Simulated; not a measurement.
# ZrSe2 monolayer (2H): modes against uniaxial strain along the armchair direction, normal to a, with the width clamped, part 3 of 3

Aim: how do the optical modes of ZrSe2 monolayer (2H) shift and split under this strain?

DFT LDA, scalar-relativistic, plane waves, PAW; PAW set soft_1.

So far, highest optical mode at the zone centre (no LO-TO term) (cm⁻¹): step 4 (modes at rest) 260; step 6 (strain 5 %) 243.

**7. A member of the series: uniaxial strain of -3 % along the armchair direction, normal to a, with the width clamped (continued)**

Relaxation path:

| step | energy less that of the first step (eV) | largest force component (eV/Å) |
| --- | --- | --- |
| 1 | 0.0000 | 0.0792 |
| 2 | 0.0017 | 0.1851 |
| 3 | -0.0008 | 0.0293 |
| 4 | -0.0008 | 0.0018 |
| 5 | -0.0008 | 0.0000 |

Relaxation step 2 was tried and not accepted.

The run keeps the 4 symmetry operations that it works with, so distortions that break them were not tested.

Final coordinates:

```xyz
3
Lattice="3.6131 0.0000 0.0000 -1.8065 3.0351 0.0000 0.0000 0.0000 30.4600" Properties=species:S:1:pos:R:3
Zr    0.0000    2.0046   10.0000
Se    1.8065    1.0211   11.6883
Se    1.8065    1.0211    8.3117
```

Numbers from this step:

```
gap on the k-mesh : 0.5871 eV
area per atom     : 3.655 Å²
```

The largest force component left is 0.022 meV/Å.

**8. Modes of this member: uniaxial strain of -3 % along the armchair direction, normal to a, with the width clamped**

The zone-centre modes follow for uniaxial strain of -3 % along the armchair direction, normal to a, with the width clamped.

input.yaml reads:

```yaml
crystal:
  lattice:
    - [3.6130792839, 0.0, 0.0]
    - [-1.806539642, 3.0351478923, 0.0]
    - [0.0, 0.0, 30.46]
  atoms:
    - { symbol: Zr, position: [0.3302266744, 0.6604533488, 0.3282994091] }
    - { symbol: Se, position: [0.6682199961, 0.3364399922, 0.3837246221] }
    - { symbol: Se, position: [0.6682199961, 0.3364399922, 0.2728741961] }
  periodic: [true, true, false]
kpoints:
  mp_grid: { grid: [9, 9, 1] }
hamiltonian:
  xc: lda
  pseudopotentials: { kind: paw, paw: { folder: soft_1 }, xc_functional: pbe }
scf:
  occupations: { method: fixed }
output:
  eigenvalues: true
phonons:
  method: dfpt
```

Command:

```sh
$ dft run input.yaml --threads 4 --pin off --max-ram 16384MiB --backend cpu --events-out ev --progress --plain --runs-dir out
```

Numbers of over 12 decimals in the logs are rounded to 6 here.

Output:

```text
[...]
Crystal: 3 atoms, lattice volume = 334.031 Å³
Basis set: ecut = 420 eV, 6449 PW (Γ), exchange–correlation on 60×60×432 points (8 copies of the dense FFT grid, shifted against one another)
Bands: 27, of which v1, the nominal top of the filled ones, is band 22 counted from 1 (21 counted from 0)
Symmetry: 4 space group operations
[...]
k-point 2: bands = [... 18 lower, -8.1887, -7.4534, -7.2176, -6.6858, -5.2295, -2.9018, -2.8630, -2.5975, ... 1 higher]
  k-point 24: bands = [... 18 lower, -9.0114, -8.1709, -7.7856, -6.8046, -5.4558, -2.8552, -2.3995, -2.0260, ... 1 higher]
[...]
ASR residual: 3.149e-4 → 0.000e0 eV/Å²; symmetrization residual: 1.237e-5 eV/Å²
[...]
ASR residual per site (eV/Å²): 3.15e-4 1.17e-4 1.49e-4
  Γ frequencies (cm⁻¹): 0.00 0.00 0.00 63.47 79.42 177.76 198.79 219.03 267.71
[...]
[key lines of the parts left out:]
SCF converged after 10 iterations
Free energy (F): -14847.436433 eV
Fermi energy:    -6.391737 eV
```

It took 74 s on 4 threads of Arm Neoverse V1, shared host; peak memory 1.2 GiB; 4.6 min of CPU time.

This step gave:

```
sum-rule residual before enforcement                    : 3.15e-4 eV/Å²
highest optical mode at the zone centre (no LO-TO term) : 267.7 cm⁻¹
lowest optical zone-centre mode                         : 63.47 cm⁻¹
```

Without the LO-TO term. Patterns of degenerate modes are one choice out of their space. Modes at Γ, with each element's share of the kinetic energy:

```
mode  frequency (cm⁻¹)  symmetry  Zr %  Se %
   1               0.0  acoustic    37    63
   2               0.0  acoustic    37    63
   3               0.0  acoustic    37    63
   4              63.5        B1     0   100
   5              79.4        A2     0   100
   6             177.8        A1    63    37
   7             198.8        B2    63    37
   8             219.0        A1     0   100
   9             267.7        B1    63    37
```

The lowest optical mode is real, 63.5 cm⁻¹, and the highest lies at 267.7 cm⁻¹.

For the highest optical mode at the zone centre (no LO-TO term), step 4 gave 260 cm⁻¹; this run, with strain -3 %, gives 268 cm⁻¹ (+3 %).

**9. All members side by side**

The members are set side by side, also those not shown above.

Energies are extrapolated to zero smearing, and E0 is that at rest; the cell is clamped and the atoms are relaxed. State of the crystal along the series:

```csv
strain (%),E - E0 (meV/atom),gap on mesh (eV)
-3,8.323,0.5871
-2,3.691,0.6526
-1,0.9196,0.6761
0,0,0.6966
1,0.9047,0.6749
2,3.587,0.6452
3,7.992,0.6157
4,14.07,0.5863
5,21.74,0.5575
```

Optical modes are counted from below at rest and tracked from member to member by their patterns, and modes that stay within 0.3 cm⁻¹ of each other stand once; labels, where given, are those at rest, then, where named, those of the strained cell; the cell is clamped and the atoms are relaxed. Optical modes along the series:

```csv
strain (%),optical mode 1 E'' to A2 single part (cm⁻¹),optical mode 2 E'' single part (cm⁻¹),optical mode 3 E' single part (cm⁻¹),optical mode 4 E' to A1 single part (cm⁻¹),optical mode 5 A1' to A1 (cm⁻¹),optical mode 6 A2'' (cm⁻¹)
-3,79.42,63.47,198.8,177.8,219,267.7
-2,74.37,64.58,196.1,184.2,218.5,265.3
-1,69.34,64.76,193.9,188.8,217.9,262.5
0,64.17,64.17,192,192,217.3,259.5
1,58.69,62.9,190.2,193.9,216.6,256.4
2,52.75,60.95,188.7,194.9,216.1,253.1
3,46.1,58.34,187.2,195,215.6,249.7
4,38.23,55.09,185.7,194.4,215.3,246.3
5,28.28,51.02,184.4,193.1,215.1,242.8
```

Value and slope at zero strain of a cubic (a lower polynomial where under five rows exist) through the rows within 2 % of rest. Slopes at rest:

| mode | frequency (cm⁻¹) | shift per percent of strain (cm⁻¹) |
| --- | --- | --- |
| optical mode 1 E'' to A2 single part | 64.2 | -5.3 |
| optical mode 2 E'' single part | 64.2 | -0.94 |
| optical mode 3 E' single part | 192 | -1.81 |
| optical mode 4 E' to A1 single part | 192 | 2.53 |
| optical mode 5 A1' to A1 | 217.3 | -0.66 |
| optical mode 6 A2'' | 259.5 | -3.08 |

**10. Outcome**

```yaml
members: 9
highest_optical_mode_at_the_zone_centre_no_lo_to_term_at_rest: 259.5 cm⁻¹
optical_mode_3_e_single_part_shift_per_percent: -1.81 cm⁻¹
optical_mode_4_e_to_a1_single_part_shift_per_percent: 2.53 cm⁻¹
optical_mode_5_a1_to_a1_shift_per_percent: -0.66 cm⁻¹
optical_mode_6_a2_shift_per_percent: -3.08 cm⁻¹
```

The strain lowers the symmetry: the level at 192.0 cm⁻¹ splits, into 184.4 and 193.1 cm⁻¹ at +5 %. Within 2 % of rest optical mode 2 E'' single part and optical mode 4 E' to A1 single part bend away from a straight line, so a single slope holds only near rest. The fastest shift in the table of slopes is -5.3 cm⁻¹ for each percent (optical mode 1 E'' to A2 single part). The width is clamped, so the contraction across the strain that a free sheet shows is left out. These are harmonic frequencies at zero temperature: anharmonic shifts, linewidths and thermal expansion are left out. The starting cell was built on a prototype and not taken from a measurement. The PAW files were made for PBE; the program adapts parts of them to the functional of the run, but their partial waves stay those of PBE, an approximation that was not tested in this session. Only the zone centre was solved, so an instability at another wavevector cannot show here. In a sheet the LO-TO splitting vanishes at the zone centre, so no such term is missing here.

[Logs are printed without paths, hosts, clocks, repeated set-up lines and the standing remarks that a program may print on its own settings, such as how far it seeks lower states.]

[Hosts, paths, dates, database ids (printed as entryN), source tags and the programs' standing remarks are cut or masked in the printed files.]
